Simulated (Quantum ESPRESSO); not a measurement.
# O on fcc sites of Ni(111): a series in the coverage, part 9 of 11

Wanted: a table for O on fcc sites of Ni(111) against the coverage, and what can be fitted to it.

Quantum ESPRESSO 7.5; plane-wave DFT, PBE, GBRV ultrasoft pseudopotentials.

So far. Step 8 (SCF with pw.x, 0.1667 ML): Inside the slab this potential holds the local part of the pseudopotentials, which can be repulsive at the nuclei; only its value in the vacuum has a meaning of its own. Step 9 (Relaxing the ions, 0.75 ML): The relaxation lowers the energy by 44 meV an atom. On the free atoms the largest force ends at 0.030 eV/Å.

### 10. Self-consistent run, 0.75 ML

The input, m6.esm.in:

```
&control
  prefix = 'm6.esm'
  outdir = './out'
  pseudo_dir = './pseudo'
  calculation = 'scf'
  tprnfor = .true.
/
&system
  ibrav = 0
  nat = 15
  ntyp = 2
  ecutwfc = 40
  ecutrho = 200
  occupations = 'smearing'
  smearing = 'mv'
  degauss = 0.02
  assume_isolated = 'esm'
  esm_bc = 'bc1'
  nspin = 2
  starting_magnetization(1) = 0.12
/
&electrons
  conv_thr = 1e-07
  mixing_beta = 0.25
  electron_maxstep = 160
  mixing_mode = 'local-TF'
  mixing_ndim = 12
/
ATOMIC_SPECIES
  Ni  58.6934  ni_pbe_v1.4.uspp.F.UPF
  O   15.9990  o_pbe_v1.2.uspp.F.UPF
CELL_PARAMETERS angstrom
  4.97456844933298 0.00000000000000 0.00000000000000
  2.48728422466649 4.30810264998692 0.00000000000000
  0.00000000000000 0.00000000000000 19.29406685447100
ATOMIC_POSITIONS crystal
  Ni  -0.000000000000 0.500000000000 -0.134827053850
  Ni  0.500000000000 0.000000000000 -0.134827053850
  Ni  0.500000000000 0.500000000000 -0.134827053850
  Ni  0.000000000000 0.000000000000 -0.134827053850
  Ni  0.166666666700 0.666666666700 -0.029568837450
  Ni  0.666666666700 0.166666666700 -0.029568837450
  Ni  0.666666666700 0.666666666700 -0.029568837450
  Ni  0.166666666700 0.166666666700 -0.029568837450
  Ni  0.838615029700 0.322769940400 0.079398545450
  Ni  0.322769940400 0.838615029700 0.079398545450
  Ni  0.333333333300 0.333333333300 0.079956551750
  Ni  0.838615029700 0.838615029700 0.079398545450
  O   -0.003894182600 0.501947091300 0.134827053850
  O   0.501947091300 -0.003894182600 0.134827053850
  O   0.501947091300 0.501947091300 0.134827053850
K_POINTS automatic
  5 5 1 0 0 0
```

Started as:

```sh
$ OMP_NUM_THREADS=1 mpirun -n 16 pw.x -nk 2 -in m6.esm.in > m6.esm.out
```

Log:

```text
[banner, memory and clock lines left out]
Program PWSCF v.7.5 starts
[...]
Message from routine setup:
[...]
number of electrons       =       234.00
     number of Kohn-Sham states=          140
     kinetic-energy cutoff     =      40.0000  Ry
     charge density cutoff     =     200.0000  Ry
[...]
number of k points=     5  Marzari-Vanderbilt smearing, width (Ry)=  0.0200
[...]
Dense  grid:   133125 G-vectors     FFT dimensions: (  45,  45, 180)
[...]
negative rho (up, down):  3.377E-03 2.635E-03
     Starting wfcs are  168 randomized atomic wfcs
[...]
negative rho (up, down):  9.556E-01 6.691E-01
[...]
estimated scf accuracy    <    5319.00502888 Ry
     total magnetization       =    -2.25 Bohr mag/cell
     absolute magnetization    =     9.24 Bohr mag/cell
[...]
negative rho (up, down):  8.545E-01 3.542E-01
[...]
estimated scf accuracy    <   11028.27950356 Ry
     total magnetization       =    -1.24 Bohr mag/cell
     absolute magnetization    =     2.40 Bohr mag/cell
[...]
negative rho (up, down):  1.095E+00 5.461E-01
[...]
estimated scf accuracy    <    1189.26511434 Ry
     total magnetization       =    -0.37 Bohr mag/cell
     absolute magnetization    =     3.95 Bohr mag/cell
[...]
negative rho (up, down):  1.276E+00 8.346E-01
[...]
estimated scf accuracy    <     621.46944217 Ry
     total magnetization       =     2.29 Bohr mag/cell
     absolute magnetization    =     5.49 Bohr mag/cell
[...]
negative rho (up, down):  1.122E+00 7.345E-01
[...]
estimated scf accuracy    <     186.99857849 Ry
     total magnetization       =    -0.20 Bohr mag/cell
     absolute magnetization    =     0.73 Bohr mag/cell
[...]
negative rho (up, down):  3.593E-01 6.232E-01
[...]
estimated scf accuracy    <     163.37477351 Ry
     total magnetization       =     0.19 Bohr mag/cell
     absolute magnetization    =     0.53 Bohr mag/cell
[...]
negative rho (up, down):  4.023E-01 6.412E-01
[...]
estimated scf accuracy    <     555.16368033 Ry
     total magnetization       =     0.16 Bohr mag/cell
     absolute magnetization    =     0.55 Bohr mag/cell
[...]
negative rho (up, down):  5.165E-01 6.824E-01
[...]
estimated scf accuracy    <     336.35703973 Ry
     total magnetization       =     0.51 Bohr mag/cell
     absolute magnetization    =     0.93 Bohr mag/cell
[...]
negative rho (up, down):  5.355E-01 6.449E-01
[...]
estimated scf accuracy    <      60.56450867 Ry
     total magnetization       =    -3.69 Bohr mag/cell
     absolute magnetization    =     3.77 Bohr mag/cell
[...]
negative rho (up, down):  4.463E-01 5.818E-01
[...]
estimated scf accuracy    <      61.96851999 Ry
     total magnetization       =    -3.26 Bohr mag/cell
     absolute magnetization    =     3.36 Bohr mag/cell
[...]
negative rho (up, down):  3.455E-01 4.985E-01
[...]
estimated scf accuracy    <      30.63599932 Ry
     total magnetization       =    -1.55 Bohr mag/cell
     absolute magnetization    =     1.66 Bohr mag/cell
[...]
negative rho (up, down):  3.612E-01 4.954E-01
[...]
estimated scf accuracy    <      40.04077355 Ry
     total magnetization       =    -0.46 Bohr mag/cell
     absolute magnetization    =     0.62 Bohr mag/cell
[...]
negative rho (up, down):  1.558E-03 1.813E-03
[...]
estimated scf accuracy    <       0.00000677 Ry
     total magnetization       =     6.93 Bohr mag/cell
     absolute magnetization    =     7.91 Bohr mag/cell
[...]
negative rho (up, down):  1.552E-03 1.794E-03
[...]
estimated scf accuracy    <       0.00001224 Ry
     total magnetization       =     6.93 Bohr mag/cell
     absolute magnetization    =     7.92 Bohr mag/cell
[...]
negative rho (up, down):  1.544E-03 1.753E-03
[...]
estimated scf accuracy    <       0.00000729 Ry
     total magnetization       =     6.93 Bohr mag/cell
     absolute magnetization    =     7.92 Bohr mag/cell
[...]
negative rho (up, down):  1.492E-03 1.687E-03
[...]
estimated scf accuracy    <       0.00000064 Ry
     total magnetization       =     6.93 Bohr mag/cell
     absolute magnetization    =     7.93 Bohr mag/cell
[...]
negative rho (up, down):  1.495E-03 1.691E-03
[...]
estimated scf accuracy    <       0.00000111 Ry
     total magnetization       =     6.93 Bohr mag/cell
     absolute magnetization    =     7.93 Bohr mag/cell
[...]
negative rho (up, down):  1.505E-03 1.703E-03
[...]
estimated scf accuracy    <       0.00000087 Ry
     total magnetization       =     6.93 Bohr mag/cell
     absolute magnetization    =     7.93 Bohr mag/cell
[...]
negative rho (up, down):  1.509E-03 1.707E-03
[...]
estimated scf accuracy    <       0.00000107 Ry
     total magnetization       =     6.93 Bohr mag/cell
     absolute magnetization    =     7.93 Bohr mag/cell
[...]
negative rho (up, down):  1.506E-03 1.700E-03
[...]
estimated scf accuracy    <       0.00000031 Ry
     total magnetization       =     6.93 Bohr mag/cell
     absolute magnetization    =     7.93 Bohr mag/cell
[...]
negative rho (up, down):  1.494E-03 1.684E-03
[...]
estimated scf accuracy    <       0.00000014 Ry
     total magnetization       =     6.93 Bohr mag/cell
     absolute magnetization    =     7.93 Bohr mag/cell
[...]
negative rho (up, down):  1.442E-03 1.634E-03
[...]
the Fermi energy is    -5.8763 ev
!    total energy              =   -4215.71077626 Ry
     estimated scf accuracy    <       0.00000006 Ry
     smearing contrib. (-TS)   =       0.00622376 Ry
     internal energy E=F+TS    =   -4215.71700002 Ry
[...]
one-electron contribution =   33949.24946397 Ry
     hartree contribution      =  -17021.44446852 Ry
     xc contribution           =    -448.17190959 Ry
     ewald contribution        =  -20695.35008587 Ry
     total magnetization       =     6.93 Bohr mag/cell
     absolute magnetization    =     7.93 Bohr mag/cell
     convergence has been achieved in 112 iterations
     negative rho (up, down):  1.442E-03 1.634E-03
[...]
Total force =     0.025325     Total SCF correction =     0.001946
[...]
```

The job ended after 6.8 min (16 MPI ranks of Arm Neoverse V2, shared host; peak memory 1.8 GiB; 1.8 h of CPU time).

This step gave:

```
free energy                                                    : -57357.6671 eV
Fermi energy                                                   : -5.876 eV
magnetization                                                  : 6.93 μB
vacuum line at the lower end of the cell, over the Fermi level : 5.130 eV
vacuum line at the upper end of the cell, over the Fermi level : 6.623 eV
```

Inside the slab this potential holds the local part of the pseudopotentials, which can be repulsive at the nuclei; only its value in the vacuum has a meaning of its own.

(Part 9 of 11 ends here.)

[Logs are printed without paths, hosts, clocks, repeated set-up lines and the standing remarks that a program may print on its own settings, such as how far it seeks lower states.]

[Hosts, paths, dates, database ids (printed as entryN), source tags and the programs' standing remarks are cut or masked in the printed files.]

[Maps of the electrostatic potential energy from the unnamed code leave out the sawtooth potential of an applied field or a dipole correction, so their vacuum need not be flat; planar profiles and work functions include it.]
